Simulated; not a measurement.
**Is TiAlGe in the AlB2 type a stable metal?**

Question: is the lattice of TiAlGe in the AlB2 type stable, and if so, what are its coupling constant and resistivity?

Program: an electronic-structure code. Level of theory: DFT PBEsol, scalar-relativistic, plane waves, PAW; PAW set soft_1. Results are calculated unless marked as measured.

The structure was built from a prototype and need not be the compound's stable phase.

## (1) Set-up

Symmetry: P-6m2, No. 187, hexagonal system. Conventional cell: a = 3.969 Å, b = 3.969 Å, c = 4.168 Å, α = 90.00°, β = 90.00°, γ = 120.00°. Nearest to Ti lie 6 Al at 3.10 Å and 6 Ge at 3.10 Å. Nearest to Al lie 3 Ge at 2.29 Å and 6 Ti at 3.10 Å. Ge has 3 Al at 2.29 Å and 6 Ti at 3.10 Å nearest. Farther neighbours are not listed.

## (2) Relaxing cell and atoms

The structure is brought to rest under this functional.

Contents of input.yaml:

```yaml
crystal:
  lattice:
    - [3.96914, 0.0, 0.0]
    - [-1.98457, 3.43738, 0.0]
    - [0.0, 0.0, 4.1676]
  atoms:
    - { symbol: Ti, position: [0.0, 0.0, 0.0] }
    - { symbol: Al, position: [0.33333333, 0.66666667, 0.5] }
    - { symbol: Ge, position: [0.66666667, 0.33333333, 0.5] }
kpoints:
  mp_grid: { grid: [9, 9, 8] }
hamiltonian:
  xc: pbesol
  pseudopotentials: { kind: paw, paw: { folder: soft_1 }, xc_functional: pbe }
scf:
  occupations: { method: gaussian, width: 0.1 }
output:
  forces: true
  stress: true
  eigenvalues: true
relax:
  adjacent_minimum: "off"
  f_tol: 0.005
  max_steps: 80
  cell: { stress_tol: 0.05 }
```

Launch:

```
$ dft run input.yaml --threads 4 --pin off --max-ram 12288MiB --backend cpu --events-out ev --progress --plain --runs-dir out
```

Numbers of over 12 decimals in the logs are rounded to 6 here.

The log of the run:

```text
Engine: dft, aarch64-unknown-linux-gnu
Pseudopotentials: kind: paw
Pseudopotential: Ti, paw, valence charge 12, recommended cutoff 420 eV (normal), soft_1/Ti.paw
Pseudopotential: Al, paw, valence charge 3, recommended cutoff 420 eV (normal), soft_1/Al.paw
Pseudopotential: Ge, paw, valence charge 14, recommended cutoff 420 eV (normal), soft_1/Ge.paw
Functional definition: PBEsol
  exchange = pbesol_x
  correlation = pbesol_c
Crystal: 3 atoms, lattice volume = 56.860 Å³
Basis set: ecut = 420 eV, 1105 PW (Γ), exchange–correlation on 54×54×60 points (8 copies of the dense FFT grid, shifted against one another)
Bands: 19, of which v1, the nominal top of the filled ones, is band 15 counted from 1 (14 counted from 0)
Symmetry: 12 space group operations
Space group: P-6m2 (ITA 187), of the structure as read, at distance tolerance 3.8e-5 Å
k-points: 60 of 648 (time reversal used)
Non-local potential: Ti, projectors of the file, l = 0: 3, l = 1: 2, l = 2: 3, l = 3: 1
Non-local potential: Al, projectors of the file, l = 0: 2, l = 1: 2, l = 2: 1
Non-local potential: Ge, projectors of the file, l = 0: 2, l = 1: 2, l = 2: 3, l = 3: 1
PAW form: soft (Blöchl's): semilocal exchange-correlation on the pseudo side does not see the compensation charge
PAW frozen core: Ti, regenerated for the run's functional, and the local potential with it (the file was generated under x = pbe(κ = 0.804, μ = 0.219515), c = pbe(β = 0.066725))
PAW frozen core: Al, regenerated for the run's functional, and the local potential with it (the file was generated under x = pbe(κ = 0.804, μ = 0.219515), c = pbe(β = 0.066725))
PAW frozen core: Ge, regenerated for the run's functional, and the local potential with it (the file was generated under x = pbe(κ = 0.804, μ = 0.219515), c = pbe(β = 0.066725))
PAW one-centre angular grid: Ti, 590 points (default); XC on 64 Gauss nodes
PAW one-centre angular grid: Al, 110 points (default); XC on 64 Gauss nodes
PAW one-centre angular grid: Ge, 590 points (default); XC on 64 Gauss nodes
Initial density: superposition of atomic densities (chi_scale 0.1, normalization cell, long waves kept (reshape's long-wave potential 0.00 eV rms))
Initial wavefunctions: pseudopotential atomic-orbital guess
Functional: x = pbesol(κ = 0.804, μ = 0.123457), c = pbesol(β = 0.046)
SCF iter   1: F=—  HF=-7251.375314 eV  |F-HF|=—  |Δ(HF+E_count)|=         —  Δρ=3.07e-2  dr2=4.22e-1  ethr=3.10e-3  ⟨swp⟩=5.1  Hψ=4971  notcnv=0
preconditioner: auto → Kerker (q_TF=auto, 2.439 Å⁻¹)  [metal: Δε(μ)=0.025 eV  Ē_g=5.454 eV  σ=0.100 eV  W_gap=0.14  n_scr=20 (ndim 8)  ℏωp=16.3 eV  f_vac=0.000  D(μ)=4.05/eV (n_scr^D=52)]
SCF iter   2: F=—  HF=-7251.272387 eV  |F-HF|=—  |Δ(HF+E_count)|=   1.03e-1  Δρ=1.80e-2  dr2=1.24e-1  ethr=1.45e-3  ⟨swp⟩=2.2  Hψ=2494  notcnv=0  defer=3
SCF iter   3: F=—  HF=-7251.245905 eV  |F-HF|=—  |Δ(HF+E_count)|=   2.65e-2  Δρ=6.05e-3  dr2=1.66e-2  ethr=4.29e-4  ⟨swp⟩=2.0  Hψ=1991  notcnv=0  defer=3
SCF iter   4: F=—  HF=-7251.238427 eV  |F-HF|=—  |Δ(HF+E_count)|=   7.48e-3  Δρ=1.54e-3  dr2=1.29e-3  ethr=5.72e-5  ⟨swp⟩=2.0  Hψ=1947  notcnv=0  defer=3
SCF iter   5: F=—  HF=-7251.238154 eV  |F-HF|=—  |Δ(HF+E_count)|=   2.73e-4  Δρ=3.92e-4  dr2=1.01e-4  ethr=4.45e-6  ⟨swp⟩=2.1  Hψ=1432  notcnv=0  defer=3
SCF iter   6: F=—  HF=-7251.238126 eV  |F-HF|=—  |Δ(HF+E_count)|=   2.81e-5  Δρ=8.48e-5  dr2=5.47e-6  ethr=3.50e-7  ⟨swp⟩=2.0  Hψ=1736  notcnv=0  defer=3
SCF iter   7: F=—  HF=-7251.238096 eV  |F-HF|=—  |Δ(HF+E_count)|=   3.00e-5  Δρ=2.40e-5  dr2=5.44e-7  ethr=1.88e-8  ⟨swp⟩=2.0  Hψ=1731  notcnv=0  defer=3
SCF iter   8: F=-7251.238096 eV  HF=-7251.238096 eV  |F-HF|=4.47e-8  |Δ(HF+E_count)|=   1.30e-7  Δρ=8.11e-6  dr2=5.88e-8  ethr=3.45e-10  ⟨swp⟩=4.8  Hψ=4219  notcnv=0
SCF 1 converged in 8 iterations: F = -7251.238096 eV  dr2 = 5.88e-8
  greatest PAW one-centre occupation: 0.998 electrons in one spin orbital (limit 2), on the Ti atom at site 0 (counted from 0), in its partial waves of l = 0
relax step   1: F+E_penalty+E_count = -7251.23809605 eV  Δ(F+E_penalty+E_count) = +0.000e0 eV  max|allowed force component| = 8.018e-17 eV/Å  Δτ_max = 0.0000 Å  P = -3.892 GPa  Ω = 56.860 Å³  (8 SCF iters, dr2 threshold 1.00e-7 eV, accepted)
Crystal: 3 atoms, lattice volume = 54.893 Å³
Basis set: ecut = 420 eV, 1081 PW (Γ), exchange–correlation on 54×54×60 points (8 copies of the dense FFT grid, shifted against one another)
Initial density: handed on by an earlier stage of this run
Initial wavefunctions: those handed on with the density
iter 1 solved again at ethr=5.85e-5 eV; its pass at ethr=3.10e-3 eV (dr2=1.70e-2 eV) is discarded
SCF iter   1: F=—  HF=-7251.589200 eV  |F-HF|=—  |Δ(HF+E_count)|=         —  Δρ=4.40e-3  dr2=1.72e-2  ethr=5.85e-5  ⟨swp⟩=1.0  Hψ=6425  notcnv=0
preconditioner: auto → Kerker (q_TF=auto, 2.453 Å⁻¹)  [metal: Δε(μ)=0.017 eV  Ē_g=5.586 eV  σ=0.100 eV  W_gap=0.10  n_scr=20 (ndim 8)  ℏωp=16.6 eV  f_vac=0.000  D(μ)=3.39/eV (n_scr^D=28)]
SCF iter   2: F=—  HF=-7251.586900 eV  |F-HF|=—  |Δ(HF+E_count)|=   2.30e-3  Δρ=2.59e-3  dr2=6.36e-3  ethr=5.85e-5  ⟨swp⟩=1.0  Hψ=1140  notcnv=0
SCF iter   3: F=—  HF=-7251.585436 eV  |F-HF|=—  |Δ(HF+E_count)|=   1.46e-3  Δρ=5.11e-4  dr2=2.04e-4  ethr=2.19e-5  ⟨swp⟩=2.3  Hψ=1566  notcnv=0
SCF iter   4: F=—  HF=-7251.585300 eV  |F-HF|=—  |Δ(HF+E_count)|=   1.36e-4  Δρ=2.22e-4  dr2=2.88e-5  ethr=7.04e-7  ⟨swp⟩=2.0  Hψ=1734  notcnv=0
SCF iter   5: F=—  HF=-7251.585292 eV  |F-HF|=—  |Δ(HF+E_count)|=   8.39e-6  Δρ=5.64e-5  dr2=2.71e-6  ethr=9.93e-8  ⟨swp⟩=2.0  Hψ=1667  notcnv=0
SCF iter   6: F=-7251.585291 eV  HF=-7251.585291 eV  |F-HF|=8.87e-8  |Δ(HF+E_count)|=   8.19e-7  Δρ=1.69e-5  dr2=1.44e-7  ethr=1.03e-9  ⟨swp⟩=3.0  Hψ=4460  notcnv=0
SCF 2 converged in 6 iterations: F = -7251.585291 eV  dr2 = 1.44e-7
relax step   2: F+E_penalty+E_count = -7251.58529090 eV  Δ(F+E_penalty+E_count) = -3.472e-1 eV  max|allowed force component| = 2.853e-17 eV/Å  Δτ_max = 0.0000 Å  P = -3.971 GPa  Ω = 54.893 Å³  energy of the carried Pulay correction = +3.945e-4 eV  (6 SCF iters, dr2 threshold 3.00e-7 eV, accepted)
Crystal: 3 atoms, lattice volume = 52.658 Å³
Basis set: ecut = 420 eV, 1021 PW (Γ), exchange–correlation on 54×54×60 points (8 copies of the dense FFT grid, shifted against one another)
iter 1 solved again at ethr=6.13e-5 eV; its pass at ethr=3.10e-3 eV (dr2=1.78e-2 eV) is discarded
SCF iter   1: F=—  HF=-7251.882024 eV  |F-HF|=—  |Δ(HF+E_count)|=         —  Δρ=4.23e-3  dr2=1.81e-2  ethr=6.13e-5  ⟨swp⟩=1.1  Hψ=6453  notcnv=0
[...]
relax step   6: F+E_penalty+E_count = -7252.31922850 eV  Δ(F+E_penalty+E_count) = -7.447e-2 eV  max|allowed force component| = 3.161e-17 eV/Å  Δτ_max = 0.0000 Å  P = +1.777 GPa  Ω = 46.960 Å³  energy of the carried Pulay correction = +2.127e-3 eV  (6 SCF iters, dr2 threshold 3.00e-7 eV, accepted)
relax step   7: F+E_penalty+E_count = -7252.53217936 eV  Δ(F+E_penalty+E_count) = -2.130e-1 eV  max|allowed force component| = 1.141e-16 eV/Å  Δτ_max = 0.0000 Å  P = -0.308 GPa  Ω = 47.097 Å³  energy of the carried Pulay correction = +2.119e-3 eV  (6 SCF iters, dr2 threshold 3.00e-7 eV, accepted)
relax step   8: F+E_penalty+E_count = -7252.66744564 eV  Δ(F+E_penalty+E_count) = -1.353e-1 eV  max|allowed force component| = 4.780e-17 eV/Å  Δτ_max = 0.0000 Å  P = +2.698 GPa  Ω = 45.633 Å³  energy of the carried Pulay correction = +2.472e-3 eV  (6 SCF iters, dr2 threshold 3.00e-7 eV, accepted)
relax step   9: F+E_penalty+E_count = -7252.67932363 eV  Δ(F+E_penalty+E_count) = -1.188e-2 eV  max|allowed force component| = 3.084e-17 eV/Å  Δτ_max = 0.0000 Å  P = +0.272 GPa  Ω = 46.546 Å³  energy of the carried Pulay correction = +2.269e-3 eV  (6 SCF iters, dr2 threshold 3.00e-7 eV, accepted)
relax step  10: F+E_penalty+E_count = -7252.68000180 eV  Δ(F+E_penalty+E_count) = -6.782e-4 eV  max|allowed force component| = 3.238e-17 eV/Å  Δτ_max = 0.0000 Å  P = -0.336 GPa  Ω = 46.781 Å³  energy of the carried Pulay correction = +2.213e-3 eV  (6 SCF iters, dr2 threshold 3.00e-7 eV, accepted)
relax step  11: F+E_penalty+E_count = -7252.68029316 eV  Δ(F+E_penalty+E_count) = -2.914e-4 eV  max|allowed force component| = 6.939e-17 eV/Å  Δτ_max = 0.0000 Å  P = -0.001 GPa  Ω = 46.647 Å³  energy of the carried Pulay correction = +2.244e-3 eV  (6 SCF iters, dr2 threshold 3.00e-7 eV, accepted)
relax step  12: F+E_penalty+E_count = -7252.68571052 eV  Δ(F+E_penalty+E_count) = -5.417e-3 eV  max|allowed force component| = 5.860e-17 eV/Å  Δτ_max = 0.0000 Å  P = +0.197 GPa  Ω = 46.647 Å³  stress off target by 3.20e-1 GPa  SCF on the basis re-selected at this cell (its energy is not comparable with the rows above)  (6 SCF iters)
relax step  13: F+E_penalty+E_count = -7252.68582288 eV  Δ(F+E_penalty+E_count) = -1.124e-4 eV  max|allowed force component| = 6.708e-17 eV/Å  Δτ_max = 0.0000 Å  P = +0.004 GPa  Ω = 46.729 Å³  energy of the carried Pulay correction = -2.098e-5 eV  (6 SCF iters, dr2 threshold 2.56e-7 eV, accepted)
iter 1 solved again at ethr=2.01e-8 eV; its pass at ethr=3.10e-3 eV (dr2=5.83e-6 eV) is discarded
SCF iter   1: F=—  HF=-7252.685851 eV  |F-HF|=—  |Δ(HF+E_count)|=         —  Δρ=1.86e-6  dr2=4.50e-10  ethr=2.01e-8  ⟨swp⟩=3.0  Hψ=7769  notcnv=0
preconditioner: auto → none  [metal: Δε(μ)=0.004 eV  Ē_g=15.933 eV  σ=0.100 eV  W_gap=0.02  n_scr=8 (ndim 8)  ℏωp=24.9 eV  f_vac=0.000  D(μ)=3.19/eV (n_scr^D=32)]
SCF iter   2: F=—  HF=-7252.685837 eV  |F-HF|=—  |Δ(HF+E_count)|=   1.33e-5  Δρ=1.01e-6  dr2=1.69e-10  ethr=1.55e-12  ⟨swp⟩=3.0  Hψ=2197  notcnv=0
SCF iter   3: F=—  HF=-7252.685837 eV  |F-HF|=—  |Δ(HF+E_count)|=  6.28e-11  Δρ=5.37e-7  dr2=3.45e-11  ethr=1.00e-12  ⟨swp⟩=1.0  Hψ=1140  notcnv=0
iter 4 did not close the SCF: its close was put off for the readings that it lacked (scf_convergence_deferred on its scf_iter line)
SCF iter   4: F=-7252.685837 eV  HF=-7252.685837 eV  |F-HF|=1.82e-12  |Δ(HF+E_count)|=  3.46e-11  Δρ=6.31e-8  dr2=1.78e-12  ethr=1.00e-12  ⟨swp⟩=1.0  Hψ=1140  notcnv=0
iter 5 did not close the SCF: its close was put off for the readings that it lacked (scf_convergence_deferred on its scf_iter line)
SCF iter   5: F=-7252.685837 eV  HF=-7252.685837 eV  |F-HF|=0.00e0  |Δ(HF+E_count)|=    0.00e0  Δρ=2.17e-8  dr2=1.94e-13  ethr=1.00e-12  ⟨swp⟩=1.0  Hψ=1140  notcnv=0
iter 6 did not close the SCF: its close was put off for the readings that it lacked (scf_convergence_deferred on its scf_iter line)
SCF iter   6: F=-7252.685837 eV  HF=-7252.685837 eV  |F-HF|=2.73e-12  |Δ(HF+E_count)|=  1.82e-12  Δρ=9.36e-9  dr2=3.55e-14  ethr=1.00e-12  ⟨swp⟩=1.0  Hψ=1140  notcnv=0
iter 7 did not close the SCF: its close was put off for the readings that it lacked (scf_convergence_deferred on its scf_iter line)
SCF iter   7: F=-7252.685837 eV  HF=-7252.685837 eV  |F-HF|=1.82e-12  |Δ(HF+E_count)|=  1.82e-12  Δρ=2.04e-9  dr2=1.25e-15  ethr=1.00e-12  ⟨swp⟩=1.0  Hψ=1140  notcnv=0
SCF iter   8: F=-7252.685837 eV  HF=-7252.685837 eV  |F-HF|=0.00e0  |Δ(HF+E_count)|=    0.00e0  Δρ=7.41e-10  dr2=1.59e-16  ethr=1.00e-12  ⟨swp⟩=1.7  Hψ=2725  notcnv=0
SCF 14 converged in 8 iterations: F = -7252.685837 eV  dr2 = 1.59e-16
relax step  14: F+E_penalty+E_count = -7252.68583740 eV  Δ(F+E_penalty+E_count) = -1.452e-5 eV  max|allowed force component| = 3.392e-17 eV/Å  Δτ_max = 0.0000 Å  P = +0.005 GPa  Ω = 46.729 Å³  stress off target by 7.95e-3 GPa  SCF on the basis re-selected at this cell (its energy is not comparable with the rows above)  (8 SCF iters)
basis re-selected at this cell: Δ(F+E_penalty+E_count) = -1.452e-5 eV, ΔP = +0.000 GPa vs the last step (what re-selecting the basis moved, of the pressure what is left beyond the Pulay correction that the steps carried, after the strain that the cell walked since its last selection, with what the two solves' SCF thresholds leave and, on support functions, any second-order correction that the steps lacked; it is no m [...]
SCF converged after 8 iterations
Free energy (F): -7252.685837 eV
Harris-Foulkes:  -7252.685837 eV  (|F-HF|=0.00e0)
Internal energy: -7252.669889 eV  (E = F + TS)
E sigma→0 (E₀):  -7252.677863 eV
Entropy (-TS):   -0.015949 eV (-5.316 meV/atom)
Fermi energy:    12.517044 eV
--- Per-component energies (eV) ---
  E_band       = -241.175801
  E_kinetic    = 400.004277
  E_local      = -3113.161425  (includes V_loc(G=0)·N_el)
  E_nonlocal   = 293.215513
  E_hartree    = 1445.306446
  E_xc         = -225.571131
  E_vxc        = -241.923727  (∫ρ·V_xc dr)
  E_paw        = -3447.430738  (= ΣΔE_a)
  E_vpaw       = -469.923257  (= ΣTr[D̂ρ^β])
  E_aug_tail   = -0.000073  (compensation charges beyond the density's cutoff)
  E_ewald      = -2606.109218
  E_core_change = 1.076461  (= ΣΔE_core)
  E_smearing   = -0.015949  (= −TS)
  E_closure    = 0.000000  (closes the sum)
  Σ components = -7252.685837   (vs F -7252.685837, Δ=0.00e0)
--- Forces (eV/Å), atoms counted from 1 ---
  atom   1  Ti     0.00000000     0.00000000     0.00000000
  atom   2  Al    -0.00000000     0.00000000    -0.00000000
  atom   3  Ge     0.00000000     0.00000000     0.00000000
  max |Σ_I F_I| component: 3.24e-17 eV/Å
--- Stress (GPa, compression-positive) ---
        0.007955      -0.000000       0.000000
        0.000000       0.007955      -0.000000
        0.000000      -0.000000      -0.002382
  P = ⅓ Tr σ = 0.0045 GPa (0.045 kbar)
--- Band table (eV; the first three rows and the last of 60) ---
  k-point 0: bands = [... 11 lower, 8.4140, 9.4172, 11.1858, 12.6033, 12.6033, 14.8958, 14.8958, 16.0803]
  k-point 1: bands = [... 11 lower, 8.6950, 9.7135, 11.4605, 12.2647, 12.2647, 15.2666, 15.2666, 16.0494]
  k-point 2: bands = [... 11 lower, 9.5079, 10.3801, 11.1349, 11.6427, 11.6427, 14.5868, 15.3731, 15.3731]
  k-point 59: bands = [... 11 lower, 8.0416, 9.7636, 10.0353, 12.5711, 13.0551, 14.0614, 14.2284, 14.7184]
--- Relaxed structure (12 steps of the walk, 12 accepted, 2 SCFs on fresh bases) ---
  F+E_penalty+E_count = -7252.68583740 eV   max|allowed force component| = 3.392e-17 eV/Å   (the final SCF, on the basis selected at the relaxed cell)
  cell:  # Å, volume = 46.7287 Å³
    - [4.449663, 2.6674242010882528e-17, 1.652735053458675e-17]
    - [-2.224831, 3.853521, -8.26367526729337e-18]
    - [1.7353720635796634e-17, 0, 2.725203]
  atoms:
    - { symbol: Ti, position: [0, 0, 0] }
    - { symbol: Al, position: [0.333333, 0.666667, 0.5] }
    - { symbol: Ge, position: [0.666667, 0.333333, 0.5] }
```

Elapsed: 32 s, on 4 threads of Arm Neoverse V1, shared host; peak memory 0.45 GiB; 2 min of CPU time.

The steps of the relaxation:

```tsv
step	energy less that of the first step (eV)	largest force component (eV/Å)	pressure (GPa)	volume (Å³)
1	0.0000	0.0000	-3.89	56.86
2	-0.3472	0.0000	-3.97	54.89
3	-0.6393	0.0000	-3.10	52.66
4	-0.8712	0.0000	-2.57	50.83
5	-1.0067	0.0000	-0.08	48.47
6	-1.0811	0.0000	1.78	46.96
7	-1.2941	0.0000	-0.31	47.10
8	-1.4294	0.0000	2.70	45.63
9	-1.4412	0.0000	0.27	46.55
10	-1.4419	0.0000	-0.34	46.78
11	-1.4422	0.0000	0.00	46.65
12*	-1.4476	0.0000	0.20	46.65
13	-1.4477	0.0000	0.00	46.73
14*	-1.4477	0.0000	0.00	46.73
```

Relaxation steps marked * repeat the geometry before them on a plane-wave basis chosen anew for their cell, so energy and pressure can jump there.

Forces are held to the 12 operations that the run works with; a distortion that breaks them can't arise in this run.

```tsv
cell as run	before	after	change
a (Å)	3.969	4.450	+12.1 %
b (Å)	3.969	4.450	+12.1 %
c (Å)	4.168	2.725	-34.6 %
volume (Å³/atom)	18.95	15.58	-17.8 %
```

The relaxed structure:

```xyz
3
Lattice="4.4497 0.0000 0.0000 -2.2248 3.8535 0.0000 0.0000 0.0000 2.7252" Properties=species:S:1:pos:R:3 pbc="T T T"
Ti    0.0000    0.0000    0.0000
Al    0.0000    2.5690    1.3626
Ge    2.2248    1.2845    1.3626
```

Numbers from this step:

```yaml
pressure: 0.004509 GPa
volume_per_atom: 15.58 Å³/atom
metallic_on_mesh: yes
gap_on_the_k_mesh: 0 eV
```

The largest force is now zero by symmetry and the largest stress component 0.0080 GPa.

## (3) Relaxation

The relaxation is repeated from the new cell as a check.

input.yaml, the sections that differ from step 2:

```yaml
crystal:
  lattice:
    - [4.4496626938, 0.0, 0.0]
    - [-2.2248313469, 3.8535209311, 0.0]
    - [0.0, 0.0, 2.7252029609]
  atoms:
    - { symbol: Ti, position: [0.0, 0.0, 0.0] }
    - { symbol: Al, position: [0.3333333333, 0.6666666667, 0.5] }
    - { symbol: Ge, position: [0.6666666667, 0.3333333333, 0.5] }
kpoints:
  mp_grid: { grid: [9, 9, 10] }
# hamiltonian, scf, output, relax: as in step 2
```

The log of the run:

```text
[the first part of the log is left out]
  E_paw        = -3447.391973  (= ΣΔE_a)
  E_vpaw       = -469.858336  (= ΣTr[D̂ρ^β])
  E_aug_tail   = -0.000076  (compensation charges beyond the density's cutoff)
  E_ewald      = -2602.399152
  E_core_change = 1.076461  (= ΣΔE_core)
  E_smearing   = -0.012506  (= −TS)
  E_closure    = 0.000000  (closes the sum)
  Σ components = -7252.679902   (vs F -7252.679902, Δ=0.00e0)
[...]
--- Stress (GPa, compression-positive) ---
       -0.000144      -0.000000       0.000000
        0.000000      -0.000144      -0.000000
        0.000000      -0.000000      -0.000313
  P = ⅓ Tr σ = -0.0002 GPa (-0.002 kbar)
--- Band table (eV; the first three rows and the last of 72) ---
[...]
--- Relaxed structure (5 steps of the walk, 5 accepted, 1 SCFs on fresh bases) ---
[...]
cell:  # Å, volume = 46.7920 Å³
    - [4.470674, 0, 0]
    - [-2.235337, 3.871717, -2.3629782313057695e-19]
    - [0, -1.6710938872871972e-19, 2.703304]
  atoms:
    - { symbol: Ti, position: [0, 0, 0] }
    - { symbol: Al, position: [0.333333, 0.666667, 0.5] }
    - { symbol: Ge, position: [0.666667, 0.333333, 0.5] }
```

Run time: 13 s. Hardware: 4 threads; peak memory 0.43 GiB; 50 s of CPU time.

Step by step:

```tsv
step	energy less that of the first step (eV)	largest force component (eV/Å)	pressure (GPa)	volume (Å³)
1	0.0000	0.0000	0.06	46.73
2	-0.0017	0.0000	0.12	46.73
3	-0.0019	0.0000	-0.19	46.87
4	-0.0020	0.0000	0.07	46.76
5	-0.0020	0.0000	0.00	46.79
6	-0.0020	0.0000	0.00	46.79
```

The log counts 1 steps on a newly chosen plane-wave basis, not all of them marked here; energy and pressure can jump at such steps.

```tsv
conventional cell, symmetrised	before	after	change
a (Å)	4.450	4.471	+0.5 %
b (Å)	4.450	4.471	+0.5 %
c (Å)	2.725	2.703	-0.8 %
volume (Å³/atom)	15.58	15.60	+0.1 %
```

Final coordinates:

```xyz
3
Lattice="4.4707 0.0000 0.0000 -2.2353 3.8717 0.0000 0.0000 0.0000 2.7033" Properties=species:S:1:pos:R:3 pbc="T T T"
Ti    0.0000    0.0000    0.0000
Al    0.0000    2.5811    1.3517
Ge    2.2353    1.2906    1.3517
```

This step gave:

```
pressure        : -2.00e-4 GPa
volume per atom : 15.60 Å³/atom
```

The largest force is now zero by symmetry and the largest stress component 3.1e-4 GPa.

(Continued in part 2 of 3.)

[Logs are printed without paths, hosts, clocks, repeated set-up lines and the standing remarks that a program may print on its own settings, such as how far it seeks lower states.]

[Hosts, paths, dates, database ids (printed as entryN), source tags and the programs' standing remarks are cut or masked in the printed files.]
